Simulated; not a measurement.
**SiC/AlN/NbC: a contact from a semiconductor to a metal**

Wanted: barrier heights, local density of states and T(E) for SiC/AlN/NbC. The semiconductor is SiC zinc blende(111), undoped, with its far face capped by hydrogen, and the metal is NbC rock salt(111), with AlN zinc blende(111) between them (whole bilayers). After relaxation the nearest pair at the metal is Nb–Al at 3.16 Å, at a slant. The common net has a side of 3.104 Å, which strains the semiconductor by +0.2 %, the layer between by -0.2 % and the metal by -2.5 %, against typed lattice constants near PBE's. The first steps treat the bulk crystals alone.

Main program and level: unnamed code; PBE DFT, plane waves, PAW files, in the first sound run; inputs show where later runs differ.

## 1. Starting point

Symmetry: R3m, No. 160, trigonal system. Conventional cell: a = 3.104 Å, b = 3.104 Å, c = 7.575 Å, α = 90.00°, β = 90.00°, γ = 120.00°. Si has 4 C at 1.89 to 1.90 Å nearest. C has 4 Si at 1.89 to 1.90 Å nearest. Farther neighbours are not listed.

## 2. The strained electrode, electrode SiC zinc blende(111)

The electrode is held to the junction's net and relaxed along the normal; its spacing is used for the ideal lead layers.

Input file input.yaml:

```yaml
crystal:
  lattice:
    - [3.104, 0.0, 0.0]
    - [-1.552, 2.6881428533, 0.0]
    - [0.0, 0.0, 7.574599]
  atoms:
    - { symbol: Si, position: [0.0, 0.0, 0.0] }
    - { symbol: C, position: [0.0, 0.0, 0.25] }
    - { symbol: Si, position: [0.3333333333, 0.6666666667, 0.3333333333] }
    - { symbol: C, position: [0.3333333333, 0.6666666667, 0.5833333333] }
    - { symbol: Si, position: [0.6666666667, 0.3333333333, 0.6666666667] }
    - { symbol: C, position: [0.6666666667, 0.3333333333, 0.9166666667] }
kpoints:
  mp_grid: { grid: [12, 12, 4] }
scf:
  occupations: { method: fermi_dirac, width: 0.1 }
  max_iter: 150
hamiltonian:
  xc: pbe
relax:
  f_tol: 0.01
  max_steps: 40
  cell: { fix: [a, b, angles] }
```

The run is started by

```console
> dft run input.yaml --threads 4 --pin off --max-ram 16384MiB --backend cpu --events-out ev --progress --plain --runs-dir out
```

Numbers of over 12 decimals in the logs are rounded to 6 here.

What it wrote:

```text
Engine: dft, aarch64-unknown-linux-gnu
Pseudopotentials: kind: paw
Pseudopotential: Si, paw, valence charge 4, recommended cutoff 420 eV (normal), Si.paw
Pseudopotential: C, paw, valence charge 4, recommended cutoff 420 eV (normal), C.paw
Functional definition: PBE
  parameter kappa = 0.804
  parameter beta = 0.066725
  exchange = pbe_x(kappa = kappa, mu = beta*pi^2/3)
  correlation = pbe_c(beta = beta)
Crystal: 6 atoms, lattice volume = 63.202 Å³
Basis set: ecut = 420 eV, 1249 PW (Γ), exchange–correlation on 48×48×108 points (8 copies of the dense FFT grid, shifted against one another)
Bands: 18, of which v1, the nominal top of the filled ones, is band 12 counted from 1 (11 counted from 0)
Symmetry: 18 space group operations
Space group: R3m (ITA 160), of the structure as read, at distance tolerance 4.0e-5 Å
k-points: 69 of 576 (time reversal used)
Non-local potential: Si, projectors of the file, l = 0: 2, l = 1: 2, l = 2: 2
Non-local potential: C, projectors of the file, l = 0: 2, l = 1: 2, l = 2: 1
PAW form: soft (Blöchl's): semilocal exchange-correlation on the pseudo side does not see the compensation charge
PAW one-centre angular grid: Si, 110 points (default); XC on 64 Gauss nodes
PAW one-centre angular grid: C, 110 points (default); XC on 64 Gauss nodes
Initial density: superposition of atomic densities (neutral atoms: chi_scale 0, normalization atom), corrected by the library's trained network
Initial wavefunctions: pseudopotential atomic-orbital guess
Functional: x = pbe(κ = 0.804, μ = 0.219515), c = pbe(β = 0.066725)
SCF iter   1: F=—  HF=-2661.479238 eV  |F-HF|=—  |Δ(HF+E_count)|=         —  Δρ=2.41e-3  dr2=3.92e-3  ethr=1.77e-3  ⟨swp⟩=5.8  Hψ=7145  notcnv=0
preconditioner: auto → none  [insulator: Δε(μ)=1.336 eV  Ē_g=11.832 eV  σ=0.100 eV  W_gap=1.00  n_scr=4 (ndim 8)  ℏωp=22.9 eV  f_vac=0.000  D(μ)=0.00/eV (n_scr^D=0)  ε∞_Penn≈4.7]
SCF iter   2: F=—  HF=-2661.479205 eV  |F-HF|=—  |Δ(HF+E_count)|=   3.32e-5  Δρ=5.54e-4  dr2=5.97e-5  ethr=1.63e-5  ⟨swp⟩=2.3  Hψ=2599  notcnv=0
SCF iter   3: F=—  HF=-2661.479366 eV  |F-HF|=—  |Δ(HF+E_count)|=   1.61e-4  Δρ=2.58e-4  dr2=1.22e-5  ethr=2.49e-7  ⟨swp⟩=2.8  Hψ=1994  notcnv=0
iter 4 did not close the SCF: its close was put off for the readings that it lacked (scf_convergence_deferred on its scf_iter line)
SCF iter   4: F=-2661.479412 eV  HF=-2661.479412 eV  |F-HF|=1.92e-7  |Δ(HF+E_count)|=   4.62e-5  Δρ=1.37e-5  dr2=5.27e-8  ethr=5.10e-8  ⟨swp⟩=2.0  Hψ=1944  notcnv=0
iter 5 did not close the SCF: its close was put off for the readings that it lacked (scf_convergence_deferred on its scf_iter line)
SCF iter   5: F=-2661.479412 eV  HF=-2661.479412 eV  |F-HF|=7.80e-10  |Δ(HF+E_count)|=   2.17e-7  Δρ=1.49e-6  dr2=8.94e-10  ethr=2.20e-10  ⟨swp⟩=2.0  Hψ=1973  notcnv=0
SCF iter   6: F=-2661.479412 eV  HF=-2661.479412 eV  |F-HF|=2.91e-11  |Δ(HF+E_count)|=  9.09e-10  Δρ=2.19e-7  dr2=1.73e-11  ethr=3.73e-12  ⟨swp⟩=1.4  Hψ=3481  notcnv=0
SCF 1 converged in 6 iterations: F = -2661.479412 eV  dr2 = 1.73e-11
  greatest PAW one-centre occupation: 0.643 electrons in one spin orbital (limit 2), on the C atom at site 5 (counted from 0), in its partial waves of l = 0
relax step   1: F+E_penalty+E_count = -2661.47941226 eV  Δ(F+E_penalty+E_count) = +0.000e0 eV  max|allowed force component| = 3.297e-2 eV/Å  Δτ_max = 0.0000 Å  P = -0.643 GPa  Ω = 63.202 Å³  fix = [a, b, alpha, beta, gamma]  reactions: a -1.300, b -1.300 GPa  (6 SCF iters, dr2 threshold 1.00e-7 eV, accepted)
Crystal: 6 atoms, lattice volume = 63.246 Å³
Initial density: handed on by an earlier stage of this run
Initial wavefunctions: those handed on with the density
iter 1 solved again at ethr=1.18e-7 eV; its pass at ethr=3.10e-3 eV (dr2=2.83e-5 eV) is discarded
SCF iter   1: F=—  HF=-2661.479454 eV  |F-HF|=—  |Δ(HF+E_count)|=         —  Δρ=2.10e-4  dr2=3.05e-5  ethr=1.18e-7  ⟨swp⟩=2.8  Hψ=6958  notcnv=0
preconditioner: auto → none  [insulator: Δε(μ)=1.362 eV  Ē_g=11.836 eV  σ=0.100 eV  W_gap=1.00  n_scr=4 (ndim 8)  ℏωp=22.9 eV  f_vac=0.000  D(μ)=0.00/eV (n_scr^D=0)  ε∞_Penn≈4.7]
SCF iter   2: F=—  HF=-2661.479466 eV  |F-HF|=—  |Δ(HF+E_count)|=   1.20e-5  Δρ=5.14e-5  dr2=1.26e-6  ethr=1.18e-7  ⟨swp⟩=2.1  Hψ=1887  notcnv=0
iter 3 did not close the SCF: its close was put off for the readings that it lacked (scf_convergence_deferred on its scf_iter line)
SCF iter   3: F=-2661.479465 eV  HF=-2661.479465 eV  |F-HF|=4.11e-10  |Δ(HF+E_count)|=   3.27e-7  Δρ=1.40e-5  dr2=6.36e-8  ethr=5.26e-9  ⟨swp⟩=2.5  Hψ=2127  notcnv=0
iter 4 did not close the SCF: its close was put off for the readings that it lacked (scf_convergence_deferred on its scf_iter line)
SCF iter   4: F=-2661.479465 eV  HF=-2661.479465 eV  |F-HF|=1.09e-9  |Δ(HF+E_count)|=   4.88e-9  Δρ=2.30e-6  dr2=1.34e-9  ethr=2.65e-10  ⟨swp⟩=2.0  Hψ=2070  notcnv=0
iter 5 did not close the SCF: its close was put off for the readings that it lacked (scf_convergence_deferred on its scf_iter line)
SCF iter   5: F=-2661.479465 eV  HF=-2661.479465 eV  |F-HF|=2.96e-11  |Δ(HF+E_count)|=   1.19e-9  Δρ=2.81e-7  dr2=2.70e-11  ethr=5.57e-12  ⟨swp⟩=2.5  Hψ=2028  notcnv=0
SCF iter   6: F=-2661.479465 eV  HF=-2661.479465 eV  |F-HF|=1.36e-12  |Δ(HF+E_count)|=  3.59e-11  Δρ=4.49e-8  dr2=5.85e-13  ethr=1.00e-12  ⟨swp⟩=1.0  Hψ=2760  notcnv=0
SCF 2 converged in 6 iterations: F = -2661.479465 eV  dr2 = 5.85e-13
relax step   2: F+E_penalty+E_count = -2661.47946532 eV  Δ(F+E_penalty+E_count) = -5.305e-5 eV  max|allowed force component| = 2.638e-2 eV/Å  Δτ_max = 0.0000 Å  P = -0.792 GPa  Ω = 63.246 Å³  energy of the carried Pulay correction = -7.730e-5 eV  fix = [a, b, alpha, beta, gamma]  reactions: a -1.325, b -1.325 GPa  (6 SCF iters, dr2 threshold 6.00e-7 eV, accepted)
Crystal: 6 atoms, lattice volume = 63.262 Å³
iter 1 solved again at ethr=7.63e-8 eV; its pass at ethr=3.10e-3 eV (dr2=1.83e-5 eV) is discarded
SCF iter   1: F=—  HF=-2661.479488 eV  |F-HF|=—  |Δ(HF+E_count)|=         —  Δρ=1.90e-4  dr2=2.10e-5  ethr=7.63e-8  ⟨swp⟩=2.7  Hψ=6840  notcnv=0
preconditioner: auto → none  [insulator: Δε(μ)=1.358 eV  Ē_g=11.834 eV  σ=0.100 eV  W_gap=1.00  n_scr=4 (ndim 8)  ℏωp=22.9 eV  f_vac=0.000  D(μ)=0.00/eV (n_scr^D=0)  ε∞_Penn≈4.7]
SCF iter   2: F=—  HF=-2661.479504 eV  |F-HF|=—  |Δ(HF+E_count)|=   1.64e-5  Δρ=5.46e-5  dr2=1.26e-6  ethr=7.63e-8  ⟨swp⟩=2.4  Hψ=1956  notcnv=0
iter 3 did not close the SCF: its close was put off for the readings that it lacked (scf_convergence_deferred on its scf_iter line)
SCF iter   3: F=-2661.479504 eV  HF=-2661.479504 eV  |F-HF|=1.91e-9  |Δ(HF+E_count)|=   3.83e-7  Δρ=1.19e-5  dr2=3.87e-8  ethr=5.23e-9  ⟨swp⟩=2.7  Hψ=2033  notcnv=0
iter 4 did not close the SCF: its close was put off for the readings that it lacked (scf_convergence_deferred on its scf_iter line)
SCF iter   4: F=-2661.479504 eV  HF=-2661.479504 eV  |F-HF|=6.06e-10  |Δ(HF+E_count)|=   3.97e-9  Δρ=1.82e-6  dr2=1.49e-9  ethr=1.61e-10  ⟨swp⟩=2.1  Hψ=1993  notcnv=0
iter 5 did not close the SCF: its close was put off for the readings that it lacked (scf_convergence_deferred on its scf_iter line)
SCF iter   5: F=-2661.479504 eV  HF=-2661.479504 eV  |F-HF|=5.46e-12  |Δ(HF+E_count)|=  1.18e-10  Δρ=1.86e-7  dr2=1.18e-11  ethr=6.21e-12  ⟨swp⟩=2.0  Hψ=1878  notcnv=0
SCF iter   6: F=-2661.479504 eV  HF=-2661.479504 eV  |F-HF|=4.55e-13  |Δ(HF+E_count)|=  7.73e-12  Δρ=3.29e-8  dr2=2.42e-13  ethr=1.00e-12  ⟨swp⟩=1.0  Hψ=2760  notcnv=0
SCF 3 converged in 6 iterations: F = -2661.479504 eV  dr2 = 2.42e-13
relax step   3: F+E_penalty+E_count = -2661.47950358 eV  Δ(F+E_penalty+E_count) = -3.826e-5 eV  max|allowed force component| = 2.114e-3 eV/Å  Δτ_max = 0.0006 Å  P = -0.848 GPa  Ω = 63.262 Å³  energy of the carried Pulay correction = -1.060e-4 eV  fix = [a, b, alpha, beta, gamma]  reactions: a -1.297, b -1.297 GPa  (6 SCF iters, dr2 threshold 1.90e-7 eV, accepted)
[...]
relax step   4: F+E_penalty+E_count = -2661.47962804 eV  Δ(F+E_penalty+E_count) = -1.245e-4 eV  max|allowed force component| = 2.117e-3 eV/Å  Δτ_max = 0.0000 Å  P = -0.845 GPa  Ω = 63.262 Å³  fix = [a, b, alpha, beta, gamma]  reactions: a -1.296, b -1.296 GPa  stress off target by 5.60e-2 GPa on what of the cell is left free  SCF on the basis re-selected at this cell (its energy is not comparable with the rows above)  (8 SCF iters)
[...]
relax step   5: F+E_penalty+E_count = -2661.47961919 eV  Δ(F+E_penalty+E_count) = +8.844e-6 eV  max|allowed force component| = 4.043e-6 eV/Å  Δτ_max = 0.0000 Å  P = -0.864 GPa  Ω = 63.268 Å³  energy of the carried Pulay correction = -1.007e-5 eV  fix = [a, b, alpha, beta, gamma]  reactions: a -1.297, b -1.297 GPa  (7 SCF iters, dr2 threshold 7.83e-9 eV, accepted)
iter 1 solved again at ethr=8.09e-8 eV; its pass at ethr=3.10e-3 eV (dr2=1.94e-5 eV) is discarded
SCF iter   1: F=—  HF=-2661.479595 eV  |F-HF|=—  |Δ(HF+E_count)|=         —  Δρ=4.04e-6  dr2=4.59e-9  ethr=8.09e-8  ⟨swp⟩=3.0  Hψ=10484  notcnv=0
eigensolver tolerance schedule: the retry pair's looser diagonalisation over-reported the residual by 4227.67 of it (diagonalisation noise at 0.12 of the residual, at the tolerance the schedule requests for it); recorded, not acted on — ethr = c·dr2/N_el stays at c = 1.0e-1
preconditioner: auto → none  [insulator: Δε(μ)=1.360 eV  Ē_g=11.834 eV  σ=0.100 eV  W_gap=1.00  n_scr=4 (ndim 8)  ℏωp=22.9 eV  f_vac=0.000  D(μ)=0.00/eV (n_scr^D=0)  ε∞_Penn≈4.7]
SCF iter   2: F=—  HF=-2661.479619 eV  |F-HF|=—  |Δ(HF+E_count)|=   2.46e-5  Δρ=2.21e-6  dr2=1.74e-9  ethr=1.91e-11  ⟨swp⟩=3.0  Hψ=2822  notcnv=0
SCF iter   3: F=—  HF=-2661.479619 eV  |F-HF|=—  |Δ(HF+E_count)|=  2.03e-10  Δρ=1.42e-6  dr2=6.36e-10  ethr=7.23e-12  ⟨swp⟩=1.0  Hψ=1242  notcnv=0
SCF iter   4: F=—  HF=-2661.479619 eV  |F-HF|=—  |Δ(HF+E_count)|=  4.09e-11  Δρ=9.11e-7  dr2=2.39e-10  ethr=2.65e-12  ⟨swp⟩=1.0  Hψ=1242  notcnv=0
SCF iter   5: F=—  HF=-2661.479619 eV  |F-HF|=—  |Δ(HF+E_count)|=  1.36e-12  Δρ=6.93e-7  dr2=1.35e-10  ethr=1.00e-12  ⟨swp⟩=1.0  Hψ=1242  notcnv=0
SCF iter   6: F=—  HF=-2661.479619 eV  |F-HF|=—  |Δ(HF+E_count)|=  2.27e-12  Δρ=5.32e-7  dr2=7.95e-11  ethr=1.00e-12  ⟨swp⟩=1.0  Hψ=1242  notcnv=0
iter 7 did not close the SCF: its close was put off for the readings that it lacked (scf_convergence_deferred on its scf_iter line)
SCF iter   7: F=-2661.479619 eV  HF=-2661.479619 eV  |F-HF|=2.27e-12  |Δ(HF+E_count)|=  2.27e-12  Δρ=2.84e-7  dr2=2.27e-11  ethr=1.00e-12  ⟨swp⟩=1.0  Hψ=1242  notcnv=0
iter 8 did not close the SCF: its close was put off for the readings that it lacked (scf_convergence_deferred on its scf_iter line)
SCF iter   8: F=-2661.479619 eV  HF=-2661.479619 eV  |F-HF|=0.00e0  |Δ(HF+E_count)|=  4.55e-13  Δρ=1.03e-7  dr2=2.99e-12  ethr=1.00e-12  ⟨swp⟩=1.0  Hψ=1242  notcnv=0
iter 9 did not close the SCF: its close was put off for the readings that it lacked (scf_convergence_deferred on its scf_iter line)
SCF iter   9: F=-2661.479619 eV  HF=-2661.479619 eV  |F-HF|=0.00e0  |Δ(HF+E_count)|=    0.00e0  Δρ=3.63e-8  dr2=3.62e-13  ethr=1.00e-12  ⟨swp⟩=1.0  Hψ=1242  notcnv=0
iter 10 did not close the SCF: its close was put off for the readings that it lacked (scf_convergence_deferred on its scf_iter line)
SCF iter  10: F=-2661.479619 eV  HF=-2661.479619 eV  |F-HF|=0.00e0  |Δ(HF+E_count)|=  4.55e-13  Δρ=3.67e-10  dr2=8.08e-17  ethr=1.00e-12  ⟨swp⟩=1.0  Hψ=1242  notcnv=0
SCF iter  11: F=-2661.479619 eV  HF=-2661.479619 eV  |F-HF|=4.55e-13  |Δ(HF+E_count)|=    0.00e0  Δρ=3.93e-10  dr2=7.83e-17  ethr=1.00e-12  ⟨swp⟩=1.0  Hψ=2762  notcnv=0
SCF 6 converged in 11 iterations: F = -2661.479619 eV  dr2 = 7.83e-17
relax step   6: F+E_penalty+E_count = -2661.47961919 eV  Δ(F+E_penalty+E_count) = +1.819e-12 eV  max|allowed force component| = 4.033e-6 eV/Å  Δτ_max = 0.0000 Å  P = -0.864 GPa  Ω = 63.268 Å³  fix = [a, b, alpha, beta, gamma]  reactions: a -1.297, b -1.297 GPa  stress off target by 7.14e-4 GPa on what of the cell is left free  SCF on the basis re-selected at this cell (its energy is not comparable with the rows above)  (11 SCF iters)
basis re-selected at this cell: Δ(F+E_penalty+E_count) = +1.819e-12 eV, ΔP = +0.000 GPa vs the last step (what re-selecting the basis moved, of the pressure what is left beyond the Pulay correction that the steps carried, after the strain that the cell walked since its last selection, with what the two solves' SCF thresholds leave and, on support functions, any second-order correction that the steps lacked; it is no  [...]
SCF converged after 11 iterations
Free energy (F): -2661.479619 eV
Harris-Foulkes:  -2661.479619 eV  (|F-HF|=4.55e-13)
Internal energy: -2661.479565 eV  (E = F + TS)
E sigma→0 (E₀):  -2661.479592 eV
Entropy (-TS):   -0.000054 eV (-0.009 meV/atom)
Fermi energy:    10.023106 eV
--- Per-component energies (eV) ---
  E_band       = 81.552984
  E_kinetic    = 404.093395
  E_local      = -316.698574  (includes V_loc(G=0)·N_el)
  E_nonlocal   = 154.844029
  E_hartree    = 96.731563
  E_xc         = -315.493054
  E_vxc        = -326.785641  (∫ρ·V_xc dr)
  E_paw        = -1836.006010  (= ΣΔE_a)
  E_vpaw       = -27.363387  (= ΣTr[D̂ρ^β])
  E_aug_tail   = 0.000035  (compensation charges beyond the density's cutoff)
  E_ewald      = -848.950949
  E_smearing   = -0.000054  (= −TS)
  E_closure    = 0.000000  (closes the sum)
  Σ components = -2661.479619   (vs F -2661.479619, Δ=0.00e0)
--- Forces (eV/Å), atoms counted from 1 ---
  atom   1  Si     0.00000000     0.00000000    -0.00000399
  atom   2  C     -0.00000000    -0.00000000     0.00000408
  atom   3  Si     0.00000000     0.00000000    -0.00000399
  atom   4  C      0.00000000    -0.00000000     0.00000408
  atom   5  Si     0.00000000     0.00000000    -0.00000399
  atom   6  C     -0.00000000    -0.00000000     0.00000408
  max |Σ_I F_I| component: 2.53e-7 eV/Å
--- Stress (GPa, compression-positive) ---
       -1.296626       0.000000       0.000000
       -0.000000      -1.296626      -0.000000
        0.000000      -0.000000       0.000714
  P = ⅓ Tr σ = -0.8642 GPa (-8.642 kbar)
--- Relaxed structure (4 steps of the walk, 4 accepted, 2 SCFs on fresh bases) ---
  F+E_penalty+E_count = -2661.47961919 eV   max|allowed force component| = 4.033e-6 eV/Å   (the final SCF, on the basis selected at the relaxed cell)
  cell:  # Å, volume = 63.2680 Å³
    - [3.104000, 0, 0]
    - [-1.552000, 2.688143, 0]
    - [0, 0, 7.582462]
  atoms:
    - { symbol: Si, position: [0, 0, -8.380453960726817e-5] }
    - { symbol: C, position: [0, 0, 0.250084] }
    - { symbol: Si, position: [0.333333, 0.666667, 0.333250] }
    - { symbol: C, position: [0.333333, 0.666667, 0.583417] }
    - { symbol: Si, position: [0.666667, 0.333333, 0.666583] }
    - { symbol: C, position: [0.666667, 0.333333, 0.916750] }
```

Run time: 9.8 s. Hardware: 4 threads of Arm Neoverse V2, shared host; peak memory 0.42 GiB.

Step by step:

| step | energy less that of the first step (eV) | largest force component (eV/Å) | pressure (GPa) | volume (Å³) |
| --- | --- | --- | --- | --- |
| 1 | 0.0000 | 0.0330 | -0.64 | 63.20 |
| 2 | -0.0001 | 0.0264 | -0.79 | 63.25 |
| 3 | -0.0001 | 0.0021 | -0.85 | 63.26 |
| 4* | -0.0002 | 0.0021 | -0.85 | 63.26 |
| 5 | -0.0002 | 0.0000 | -0.86 | 63.27 |
| 6* | -0.0002 | 0.0000 | -0.86 | 63.27 |

Relaxation steps marked * repeat the geometry before them on a plane-wave basis chosen anew for their cell, so energy and pressure can jump there.

The run keeps the 18 symmetry operations that it works with, so distortions that break them were not tested.

| cell as run | before | after | change |
| --- | --- | --- | --- |
| a (Å) | 3.104 | 3.104 | -0.0 % |
| b (Å) | 3.104 | 3.104 | -0.0 % |
| c (Å) | 7.575 | 7.582 | +0.1 % |
| volume (Å³/atom) | 10.53 | 10.54 | +0.1 % |

The relaxed structure:

```xyz
6
Lattice="3.1040 0.0000 0.0000 -1.5520 2.6881 0.0000 0.0000 0.0000 7.5825" Properties=species:S:1:pos:R:3 pbc="T T T"
Si    0.0000    0.0000   -0.0006
C     0.0000    0.0000    1.8963
Si    0.0000    1.7921    2.5269
C     0.0000    1.7921    4.4237
Si    1.5520    0.8960    5.0543
C     1.5520    0.8960    6.9512
```

This step gave:

```
free energy  : -2661.4796 eV
Fermi energy : 10.02 eV
pressure     : -0.8642 GPa
```

The cell grew by 0.1 % in volume.

(Continued in part 2 of 5.)

[Logs are printed without paths, hosts, clocks, repeated set-up lines and the standing remarks that a program may print on its own settings, such as how far it seeks lower states.]

[Hosts, paths, dates, database ids (printed as entryN), source tags and the programs' standing remarks are cut or masked in the printed files.]
